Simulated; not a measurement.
# A thicker film of CaF2 (111) from two thinner ones

In a field along its normal an insulating film takes a dipole p. Written as a length, p/(ε₀AE), it should grow by 1 − 1/ε for each ångström added.

How it was computed: unnamed code, plane waves with PAW datasets (the program's set soft_2), PBE; fluorite films relaxed at a bulk in-plane lattice constant near the measured one, then held in weak fields of both signs with a dipole correction (A is the cell's area, E the outer field).

```
    run  distance between the outer atoms (Å)  p/(ε₀AE) (Å)
2 units                                 4.838         3.754
3 units                                 8.055         5.546
5 units                                14.481             ?
```

Q: Estimate the withheld value from the rows shown.

Two rows fix a line: slope = (5.546 − 3.754) / (8.055 − 4.838) = 0.5570, intercept 1.0593. That slope means ε = 1/(1 − 0.5570) = 2.26. At 14.481 it gives 0.5570 × 14.481 + 1.0593 = 9.125 Å, beyond the rows fitted. Rounding of the rows alone allows about ±0.004 Å there; two rows can't show whether the line holds.

The run itself gives 9.136 Å: a miss of +0.011 Å, or 0.1 % of the value. The length is met to within 1 %, though ε is more sensitive than the length: the two thickest films give ε = 2.27.

**Limits.** This is the electronic response alone. A unit is one step of the cut along the normal (a plane, a pair of planes or a cell), and the layers relax along it, away from their bulk spacing where the functional's lattice constant differs from the one held.

Wall times in the study that this comes from, which may hold more runs than are used here (CaF2), all on 4 threads of Arm Neoverse V1, shared host:

| run | level | atoms | k-mesh | cutoff | runs | wall time |
| --- | --- | --- | --- | --- | --- | --- |
| relaxation of atoms | PBE | 6 | 12×12×1 | 420 eV | 3 | 15 to 16 s each |
| SCF | PBE | 6 | 12×12×1 | 420 eV | 2 | 6 to 6.1 s each |
| relaxation of atoms | PBE | 9 | 12×12×1 | 420 eV | 3 | 24 to 40 s each |
| SCF | PBE | 9 | 12×12×1 | 420 eV | 2 | 11 s each |
| relaxation of atoms and DOS | PBE | 15 | 12×12×1 | 420 eV | 1 | 1.8 min |
| SCF | PBE | 15 | 12×12×1 | 420 eV | 2 | 28 s each |
| relaxation of atoms | PBE | 15 | 12×12×1 | 420 eV | 2 | 50 s each |
| SCF and bands | PBE | 3 | 10×10×10 | 420 eV | 1 | 1 s |
| align-bands (post-processing) | PBE | 15 | – | – | 2 | 0.09 to 2.6 s each |
| SCF | HSE06 | 3 | 6×6×6 | 420 eV | 1 | 5.1 s |

[Logs are printed without paths, hosts, clocks, repeated set-up lines and the standing remarks that a program may print on its own settings, such as how far it seeks lower states.]
